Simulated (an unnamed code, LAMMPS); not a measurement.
# Glassy 68SiO2-15Al2O3-10K2O-8MnO (mol %) (129 atoms) in motion, part 2 of 3

Wanted: a short trajectory of glassy 68SiO2-15Al2O3-10K2O-8MnO (mol %) (129 atoms) with its pair distributions.

unnamed code; Kohn-Sham DFT, RPBE, PAW (set soft_2), plane waves.

The cell: 27 Si, 12 Al, 8 K, 3 Mn and 79 O. The quench rate of 50 K/ps is many orders above laboratory rates. The starting topology of bonds comes from the classical model. Without a Hubbard term or exact exchange, open shells on Mn are likely too delocalised. The Brillouin zone is sampled at Γ only, in a cell whose shortest periodic width is 12 Å.

So far. Step 3 (Dynamics started at 300 K): Mean square displacement from the first frame to the last: Si 0.025 Å², Al 0.028 Å², K 0.078 Å², Mn 0.033 Å², O 0.059 Å².

## Step 3: Dynamics started at 300 K (continued)

Mean square displacement against time lag:

```csv
time lag (fs),Al (Å²),K (Å²),Mn (Å²),O (Å²),Si (Å²)
1.0,4.6e-5,2.8e-5,2.0e-5,8.3e-5,3.9e-5
2.0,1.9e-4,1.1e-4,7.8e-5,3.3e-4,1.6e-4
3.0,4.2e-4,2.5e-4,1.8e-4,7.5e-4,3.5e-4
4.0,7.4e-4,4.5e-4,3.1e-4,0.00132,6.2e-4
5.0,0.00115,7.1e-4,4.9e-4,0.00206,9.6e-4
6.0,0.00164,0.00102,7.0e-4,0.00293,0.00136
8.0,0.00285,0.00182,0.00123,0.00508,0.00234
9.0,0.00355,0.00231,0.00155,0.00633,0.00289
10.0,0.00431,0.00285,0.00190,0.00767,0.00348
11.0,0.00512,0.00346,0.00228,0.00909,0.00410
12.0,0.00598,0.00412,0.00270,0.0106,0.00473
13.0,0.00686,0.00483,0.00313,0.0121,0.00536
15.0,0.00872,0.00644,0.00409,0.0152,0.00663
16.0,0.00967,0.00733,0.00459,0.0168,0.00724
17.0,0.0106,0.00827,0.00512,0.0184,0.00783
18.0,0.0116,0.00927,0.00566,0.0199,0.00840
19.0,0.0125,0.0103,0.00622,0.0214,0.00894
20.0,0.0135,0.0114,0.00679,0.0229,0.00945
22.0,0.0154,0.0138,0.00796,0.0258,0.0104
23.0,0.0163,0.0151,0.00856,0.0272,0.0108
24.0,0.0171,0.0164,0.00917,0.0285,0.0112
25.0,0.0180,0.0177,0.00978,0.0297,0.0116
26.0,0.0188,0.0191,0.0104,0.0309,0.0119
27.0,0.0196,0.0206,0.0110,0.0321,0.0123
29.0,0.0211,0.0236,0.0123,0.0343,0.0129
```

Over the second half of 57 fs the temperature averages 484 K, rising from about 455 to 510 K (means over the first and last quarter of that half). The conserved energy stays within 0.24 meV/atom, peak to peak. From first frame to last K has the largest mean square displacement, 0.078 Å² at the end; the farthest move is 0.53 Å. The mean temperature of 484 K lies well off the 300 K of the input, so the thermostat hasn't yet brought the run to equilibrium. The count of bonds goes from 234 in the first frame to 239 in the last, by one set of cutoffs: 4 pairs passed out of them and 9 came within. The run spans 0.06 ps, too short for its means to be equilibrium values.

## Step 4: Local order late in the run

The g(r) is a mean over the second half; what follows it is taken at the last frame.

Density 2.66 g/cm³, 13.68 Å³ an atom.

Mean of 16 frames. g(r), total and by pair (bins of 0.2 Å):

```csv
r (Å),total,O-O,O-Si,O-Al,O-K,O-Mn,Si-Si
1.50,0.59,0.00,2.32,0.02,0.00,0.00,0.00
1.70,3.40,0.00,10.66,5.71,0.00,0.23,0.00
1.90,0.70,0.00,0.10,4.94,0.00,3.85,0.00
2.10,0.06,0.00,0.00,0.27,0.00,1.16,0.00
2.30,0.04,0.00,0.00,0.00,0.00,1.33,0.00
2.50,0.61,1.32,0.00,0.00,1.45,0.14,0.00
2.70,1.58,3.71,0.03,0.00,1.81,1.48,0.08
2.90,1.09,1.92,0.12,0.12,1.71,0.34,2.40
3.10,1.06,1.10,0.18,0.82,1.53,0.46,3.38
3.30,0.95,0.60,0.82,0.67,1.62,0.41,1.48
3.50,0.89,0.58,0.93,1.13,0.93,0.95,0.00
3.70,1.02,0.75,1.45,1.23,0.97,0.64,0.14
3.90,1.06,0.68,1.79,1.33,0.70,1.10,0.24
4.10,1.13,0.62,1.88,1.47,0.82,1.27,0.85
4.30,1.16,0.72,1.63,1.90,1.14,1.42,0.94
4.50,0.90,0.84,0.77,1.09,0.95,1.84,1.16
4.70,0.92,1.00,0.66,0.73,1.06,1.06,1.90
4.90,1.07,1.47,0.59,0.65,1.50,1.57,1.02
5.10,1.09,1.52,0.74,0.67,1.31,0.83,0.79
5.30,0.93,1.23,0.63,0.66,0.92,0.47,1.24
5.50,0.96,1.08,0.87,1.12,0.88,0.34,0.97
5.70,0.91,0.92,0.91,0.88,0.89,0.80,1.02
5.90,0.97,0.84,1.15,0.95,1.21,0.72,0.67
```

Bonds by pair of elements; cutoffs follow the first minimum of g(r), held within bounds set by covalent radii, and pairs that aren't listed don't count as bonded (cutoffs were set anew for this text, so counts can differ from the run's own analysis):

```csv
pair A-B,cutoff (Å),bonds,mean length (Å),spread (Å),shortest (Å),B about A,A about B
O-Si,2.16,108,1.64,0.047,1.51,1.37,4
O-Al,2.43,48,1.79,0.094,1.66,0.608,4
O-K,3.58,74,3.06,0.305,2.49,0.937,9.25
O-Mn,2.4,9,2.05,0.135,1.91,0.114,3
```

How many atoms have how many bonded neighbours:

```csv
element,mean,2,3,4,5,8,9,10,11
Al,4,0,0,12,0,0,0,0,0
K,9.25,0,0,0,0,2,3,2,1
Mn,3,1,1,1,0,0,0,0,0
O,3.02,16,47,14,2,0,0,0,0
Si,4,0,0,27,0,0,0,0,0
```

Bond angles, per cent of each kind in bins of 5°:

```csv
angle (°),O-Si-O,K-O-Si,O-Al-O,Al-O-K
65–70,0.0,2.0,0.0,8.7
70–75,0.0,2.0,0.0,2.2
75–80,0.0,7.1,0.0,6.5
80–85,0.0,10.1,0.0,2.2
85–90,0.0,16.2,1.4,13.0
90–95,0.0,10.1,5.6,17.4
95–100,3.1,8.1,4.2,6.5
100–105,25.9,8.1,19.4,10.9
105–110,27.8,8.1,25.0,6.5
110–115,26.5,4.0,23.6,2.2
115–120,9.9,9.1,8.3,4.3
120–125,5.6,1.0,8.3,4.3
125–130,1.2,8.1,2.8,2.2
130–135,0.0,3.0,1.4,4.3
135–140,0.0,0.0,0.0,2.2
140–145,0.0,2.0,0.0,4.3
145–150,0.0,0.0,0.0,0.0
150–155,0.0,0.0,0.0,0.0
155–160,0.0,1.0,0.0,2.2
```

Bond angles (no mean is given where the spread exceeds 20°):

```csv
angle,count,mean (°),spread (°)
O-Si-O,162,109,6.2
K-O-Si,99,100,18.5
O-Al-O,72,109,8.7
Al-O-K,46,-,-
```

Oxygen atoms by the number of network formers (Si, P, Ge, B, Al, As, Ga) bound to them:

```csv
network formers bound to O,O atoms,per cent
0,0,0
1,5,6.3
2,71,89.9
3,3,3.8
```

Network units: each former by its oxygen neighbours and how many of them bridge to another former:

```csv
former,O neighbours,bridging O,atoms
Si,4,3,3
Si,4,4,24
Al,4,3,2
Al,4,4,10
```

Bond length by coordination (bonds to H left out):

```csv
element,coordination,atoms,mean bond length (Å)
K,8,2,3.09
K,9,3,3.03
K,10,2,3.12
K,11,1,3.01
Mn,2,1,1.94
Mn,3,1,2.02
Mn,4,1,2.13
O,2,16,1.65
O,3,47,2.11
O,4,14,2.35
O,5,2,2.60
```

Rings of the network by King's shortest-path rule, up to 12 atoms, one path for each pair of neighbours; H, halogens, alkali and alkaline-earth atoms are left out, and the last column divides by all other atoms, bonded or not:

```csv
ring size (atoms),rings,per network atom
4,1,0.008
6,3,0.025
8,15,0.124
10,17,0.14
12,24,0.198
```

Counting bonds as in the table, all Al atoms have 4, 38 % of K atoms have 9 and 59 % of O atoms have 3 bonded neighbours. The O-Si-O angle averages 109° with a spread of 6°. Counting bonds to Si and Al alone, not to Mn, 90 % of the oxygens join two of these atoms and 6 % one; 4 % join three. The commonest Si unit has 4 oxygens, 4 of them shared with other formers (24 of 27 atoms). Rings of 12 atoms are the most common (40 % of those counted); sizes run from 4 to 12, where the search stops.

## Step 5: Single point at the last frame

The last frame is solved once more, with the analyses that the dynamics left out.

Input file input.yaml:

```yaml
crystal:
  lattice:
    - [12.08483, 0.0, 0.0]
    - [0.0, 12.08483, 0.0]
    - [0.0, 0.0, 12.08483]
  atoms:
    - { symbol: Si, position: [0.76425, 0.51438, 0.03141] }
    - { symbol: Si, position: [0.94789, 0.08936, 0.59037] }
    - { symbol: Si, position: [0.9824, 0.14191, 0.85646] }
    - { symbol: Si, position: [0.76896, 0.95776, 0.47999] }
    - { symbol: Si, position: [0.8036, 0.26968, 0.97659] }
    - { symbol: Si, position: [0.54805, 0.71471, 0.7484] }
    - { symbol: Si, position: [0.74322, 0.44154, 0.38642] }
    - { symbol: Si, position: [0.26383, 0.8783, 0.77611] }
    - { symbol: Si, position: [0.2761, 0.1819, 0.62202] }
    - { symbol: Si, position: [0.05441, 0.64782, 0.27683] }
    - { symbol: Si, position: [0.35143, 0.48081, 0.4166] }
    - { symbol: Si, position: [0.40541, 0.01475, 0.94897] }
    - { symbol: Si, position: [0.60288, 0.25958, 0.29732] }
    - { symbol: Si, position: [0.44591, 0.13248, 0.45557] }
    - { symbol: Si, position: [0.96086, 0.20695, 0.17618] }
    - { symbol: Si, position: [0.79489, 0.61991, 0.70199] }
    - { symbol: Si, position: [0.32962, 0.44468, 0.86608] }
    - { symbol: Si, position: [0.21564, 0.68225, 0.92885] }
    - { symbol: Si, position: [0.69965, 0.38696, 0.65198] }
    - { symbol: Si, position: [0.24568, 0.88074, 0.0791] }
    - { symbol: Si, position: [0.00084, 0.40553, 0.31992] }
    - { symbol: Si, position: [0.10231, 0.25089, 0.48025] }
    - { symbol: Si, position: [0.45812, 0.48177, 0.65104] }
    - { symbol: Si, position: [0.26908, 0.79141, 0.30174] }
    - { symbol: Si, position: [0.45936, 0.64084, 0.23401] }
    - { symbol: Si, position: [0.76515, 0.07455, 0.24764] }
    - { symbol: Si, position: [0.71512, 0.63289, 0.24442] }
    - { symbol: Al, position: [0.04921, 0.87866, 0.67841] }
    - { symbol: Al, position: [0.5091, 0.57254, 0.97627] }
    - { symbol: Al, position: [0.67645, 0.05036, 0.98991] }
    - { symbol: Al, position: [0.90117, 0.79031, 0.13875] }
    - { symbol: Al, position: [0.24002, 0.21067, 0.87903] }
    [... 91 atom lines left out ...]
    - { symbol: O, position: [0.26304, 0.57117, 0.48398] }
    - { symbol: O, position: [0.8392, 0.65042, 0.57548] }
    - { symbol: O, position: [0.06026, 0.36954, 0.4289] }
    - { symbol: O, position: [0.24311, 0.89037, 0.22004] }
    - { symbol: O, position: [0.71569, 0.19656, 0.2622] }
    - { symbol: O, position: [0.24475, 0.06219, 0.57212] }
magnetization:
  spin_polarized: true
kpoints:
  mp_grid: { grid: [1, 1, 1] }
hamiltonian:
  xc: rpbe
scf:
  occupations: { method: gaussian, width: 0.025 }
output:
  forces: true
  stress: true
  populations: true
  dos:
    method: { smearing: { sigma: 0.1 } }
    de: 0.1
    projected: { site_lists: { Al: [Al], K: [K], Mn: [Mn], O: [O], Si: [Si] } }
  eigenvalues: true
  write_density: true
  write_potential: true
  volumetric_format: npy
  elf: true
```

Command:

```
$ dft run input.yaml --threads 8 --pin off --max-ram 15872MiB --backend cpu --events-out ev --progress --plain --runs-dir out
```

Numbers of over 12 decimals in the logs are rounded to 6 here.

Log:

```text
[...]
Crystal: 129 atoms, lattice volume = 1764.906 Å³
Basis set: ecut = 420 eV, 34457 PW (Γ), exchange–correlation on 162×162×162 points (8 copies of the dense FFT grid, shifted against one another)
Bands: 504, of which v1, the nominal top of the filled ones, is band 368 counted from 1 (367 counted from 0)
Symmetry: 1 space group operations
[...]
k-points: 1
[...]
Starting moments: Σ|m| = 15 μB on 3 of 129 sites
[...]
SCF iter   1: F=—  HF=-93037.027420 eV  |F-HF|=—  |Δ(HF+E_count)|=         —  Δρ=1.82e-1 (↑1.82e-1 ↓6.26e-2)  dr2=1.59e3  dr2_m=8.43e1  M=-0.073 μB ∫|m|=1.319 μB  β_m=0.30  ethr=3.10e-3  ⟨swp⟩=6.0  Hψ=4428  notcnv=0  defer=224
[...]
spin=Collinear: Kerker preconditioning applied to the charge; magnetization (m = ρ↑ − ρ↓) channel mixes plain (no charge-response kernel on spin).
SCF iter   2: F=—  HF=-92925.772381 eV  |F-HF|=—  |Δ(HF+E_count)|=    1.11e2  Δρ=5.14e-2 (↑4.96e-2 ↓5.14e-2)  dr2=1.68e2  dr2_m=1.74e0  M=-13.000 μB ∫|m|=13.325 μB  β_m=1.00  ethr=3.10e-3  ⟨swp⟩=7.5  Hψ=3890  notcnv=0  defer=252
[...]
spin-set hold released at iteration 2 (site moments show no strong build): the magnetisation degrees of freedom join the quasi-Newton model from the next iteration; the mixer history was kept
SCF iter   3: F=—  HF=-92894.674770 eV  |F-HF|=—  |Δ(HF+E_count)|=    3.11e1  Δρ=3.00e-2 (↑3.00e-2 ↓3.00e-2)  dr2=7.06e1  dr2_m=1.52e0  M=-13.000 μB ∫|m|=13.251 μB  β_m=0.30  ethr=3.10e-3  ⟨swp⟩=4.0  Hψ=1965  notcnv=0  defer=252
[...]
SCF iter  23: F=-92884.177403 eV  HF=-92884.177403 eV  |F-HF|=2.52e-8  |Δ(HF+E_count)|=   1.32e-7  Δρ=6.54e-7 (↑6.00e-7 ↓6.54e-7)  dr2=2.94e-8  dr2_m=5.53e-10  M=-15.000 μB ∫|m|=15.083 μB  ethr=1.36e-11  ⟨swp⟩=22.0  Hψ=9136  notcnv=0
SCF 1 converged in 23 iterations: F = -92884.177403 eV  dr2 = 2.94e-8
[...]
SCF converged after 23 iterations
Magnetization: -15.0000 μB (360.0000 up, 375.0000 down)
Absolute magnetization: 15.0846 μB (∫|ρ↑−ρ↓|, with the PAW one-centre terms)
[...]
Per-site moments (μB) at R_I (Å): [(-6.4242517544075285e-6, 0.670458), (-2.6401523212171417e-5, 0.645899), (-5.404048448921996e-5, 0.621255), (-0.00023978, 0.664748), (-0.000256611, [...]
Free energy (F): -92884.177403 eV
[...]
Internal energy: -92884.177403 eV  (E = F + TS)
E sigma→0 (E₀):  -92884.177403 eV
Fermi energy:    6.770177 eV
[...]
--- Forces (eV/Å), atoms counted from 1 ---
  atom   1  Si    -1.44777122     0.82220914     0.00296601
  atom   2  Si    -0.72390043     0.07125400     1.73841200
  atom   3  Si    -4.66771424    -0.09028264    -1.10211382
  atom   4  Si     0.29619852    -1.21956864    -1.79905047
  atom   5  Si    -0.24271629    -0.81857292    -0.64445867
  atom   6  Si     0.15527027    -2.63585343     1.16230060
  atom   7  Si    -0.15430066     0.47452917     1.38847036
  atom   8  Si     0.50938819     1.57531490    -2.11757631
  atom   9  Si     1.13030779     0.55397414    -2.10330277
  atom  10  Si    -0.44783706    -0.35820918     2.27744948
  atom  11  Si    -2.33761145     0.14122385     3.95677895
  atom  12  Si    -2.78495224     1.09706854     1.08442314
  atom  13  Si    -0.10786821    -0.19163317    -0.26584298
  atom  14  Si     1.36953208     1.62729608    -1.45982586
[...]
atom 128  O     -0.45991451     0.96010196     0.78375169
  atom 129  O     -1.19413793     0.57938534     0.49948333
  max |Σ_I F_I| component: 2.05e-4 eV/Å
--- Stress (GPa, compression-positive) ---
        6.490610      -0.345169       0.742636
       -0.345167       5.628475      -0.476923
        0.742624      -0.476921       3.243787
  P = ⅓ Tr σ = 5.1210 GPa (51.210 kbar)
--- Band table (eV) ---
[...]
--- Löwdin populations: 129 sites ---
  site symbol       q [e]    m [muB]
     0     Si      2.2525    -0.0000
     1     Si      2.2478    -0.0007
     2     Si      2.2518    -0.0009
[...]
128      O      6.8500    -0.0007
  spilling = 0.010765 (of n_electrons = 735.000000)
```

Run time: 64 s. Hardware: 8 threads of Arm Neoverse V2, shared host; peak memory 4.5 GiB.

The program notes that the stability of the SCF solution was not settled.

The run gave:

- free energy: -92884.1774 eV
- free energy per atom: -720.0324 eV/atom
- SCF cycles: 23
- pressure: 5.121 GPa
- r.m.s. force component: 1.14 eV/Å
- longest force: 4.797 eV/Å
- Fermi energy: 6.77 eV
- gap (highest filled to lowest empty level): 1.257 eV
- total moment: -15 μB
- absolute moment: 15.08 μB
- spilling of the projection: 0.01077

Neighbours are counted within 2.16 Å (O-Si), 2.43 Å (O-Al), 3.58 Å (O-K), 2.40 Å (O-Mn), cutoffs set anew for this text.

Length of the force by element and coordination:

```csv
element,coordination,atoms,mean length of the force (eV/Å),spread,least,most
Al,all,12,2.40,0.986,1.06,4.16
K,all,8,0.459,0.223,0.218,0.913
K,8,2,0.291,0.0505,0.241,0.342
K,9,3,0.455,0.137,0.265,0.583
K,10,2,0.405,0.187,0.218,0.592
K,11,1,0.913,0,0.913,0.913
Mn,all,3,0.821,0.338,0.386,1.21
Mn,2,1,0.386,0,0.386,0.386
Mn,3,1,0.867,0,0.867,0.867
Mn,4,1,1.21,0,1.21,1.21
O,all,79,1.52,0.807,0.173,4.69
O,2,16,1.54,0.496,0.812,2.32
O,3,47,1.59,0.863,0.370,4.69
O,4,14,1.24,0.866,0.173,3.69
O,5,2,1.59,0.571,1.02,2.16
Si,all,27,2.38,1.09,0.345,4.80
```

Löwdin charges by element and coordination (they lack the spilled electrons, 0.061 e an atom on average):

```csv
element,coordination,atoms,mean charge (e),spread,least,most
Al,all,12,1.34,0.0257,1.30,1.38
K,all,8,0.898,0.0149,0.879,0.922
K,8,2,0.909,0.0086,0.900,0.918
K,9,3,0.904,0.0138,0.888,0.922
K,10,2,0.886,0.0044,0.881,0.890
K,11,1,0.879,0,0.879,0.879
Mn,all,3,1.28,0.0357,1.23,1.31
Mn,2,1,1.30,0,1.30,1.30
Mn,3,1,1.23,0,1.23,1.23
Mn,4,1,1.31,0,1.31,1.31
O,all,79,-0.838,0.0406,-0.944,-0.773
O,2,16,-0.812,0.0283,-0.883,-0.775
O,3,47,-0.845,0.0426,-0.944,-0.773
O,4,14,-0.842,0.035,-0.924,-0.801
O,5,2,-0.862,0.0143,-0.876,-0.848
Si,all,27,1.74,0.0233,1.71,1.80
```

Magnetic moments by element and coordination:

```csv
element,coordination,atoms,mean moment (μB),spread,least,most
Al,all,12,-5.0e-4,6.0e-4,-0.0021,0
K,all,8,-7.0e-4,9.0e-4,-0.0023,-1.0e-4
K,8,2,-2.0e-4,1.0e-4,-3.0e-4,-1.0e-4
K,9,3,-2.0e-4,1.0e-4,-4.0e-4,-1.0e-4
K,10,2,-0.0012,0.001,-0.0022,-2.0e-4
K,11,1,-0.0023,0,-0.0023,-0.0023
Mn,all,3,-3.79,0.0916,-3.91,-3.69
Mn,2,1,-3.77,0,-3.77,-3.77
Mn,3,1,-3.69,0,-3.69,-3.69
Mn,4,1,-3.91,0,-3.91,-3.91
O,all,79,-0.0078,0.0205,-0.129,0
O,2,16,-0.0021,0.0032,-0.0132,0
O,3,47,-0.01,0.0252,-0.129,0
O,4,14,-0.0072,0.0134,-0.0403,-1.0e-4
O,5,2,-0.0033,0.0011,-0.0043,-0.0022
Si,all,27,-4.0e-4,8.0e-4,-0.0031,0
```

Density of states as counts of states in windows of 1 eV (from the Fermi level), total and the larger projections:

```csv
from (eV),to (eV),total up,total down,O p,Si p,Mn d,K p
-18,-17,1.0,1.0,0.0,0.0,0.0,0.0
-17,-16,0.0,0.0,0.0,0.0,0.0,0.0
-16,-15,10.9,10.9,0.2,0.1,0.0,21.5
-15,-14,11.5,11.5,0.3,0.1,0.0,22.5
-14,-13,1.6,1.5,0.1,0.0,0.0,3.0
-13,-12,3.0,3.0,4.0,0.2,0.0,0.0
-12,-11,7.2,7.3,9.8,0.8,0.0,0.0
-11,-10,9.5,9.5,13.3,1.6,0.0,0.0
-10,-9,12.9,12.9,19.2,3.4,0.0,0.0
-9,-8,21.6,21.9,33.5,6.1,0.1,0.1
-8,-7,22.4,24.0,36.5,4.8,0.3,0.1
-7,-6,36.9,36.2,62.2,3.5,0.7,0.1
-6,-5,43.3,44.5,79.6,2.2,1.0,0.1
-5,-4,45.1,47.0,84.8,1.4,2.3,0.1
-4,-3,30.4,31.4,55.5,0.6,3.7,0.0
-3,-2,4.6,8.6,7.8,0.1,4.7,0.0
-2,-1,0.0,4.8,2.0,0.0,2.5,0.0
-1,0,0.0,1.0,0.4,0.0,0.5,0.0
0,1,2.4,0.5,0.1,0.0,1.9,0.0
1,2,10.8,1.2,0.7,0.1,8.6,0.0
2,3,7.3,5.4,1.4,0.8,2.4,0.0
3,4,11.4,11.3,2.4,3.6,0.2,0.0
4,5,20.8,21.5,3.9,10.2,0.2,0.0
```

Between -26 and -18 eV lie 156 more states.

The stored curve holds about 695 of the 735 electrons; the rest, give or take the few that broadening carries across the Fermi level, lie in deeper levels below its range.

The levels nearest the highest filled one (over half full), pooled over k-points and spins:

```csv
level less the highest filled one (eV),occupation
-1.34,1
-1.22,1
-0.973,1
-0.756,1
-0.647,1
0,1
1.26,0
1.49,0
1.62,0
1.64,0
1.72,0
1.85,0
```

(Part 2 of 3 ends here.)

[Logs are printed without paths, hosts, clocks, repeated set-up lines and the standing remarks that a program may print on its own settings, such as how far it seeks lower states.]

[Hosts, paths, dates, database ids (printed as entryN), source tags and the programs' standing remarks are cut or masked in the printed files.]
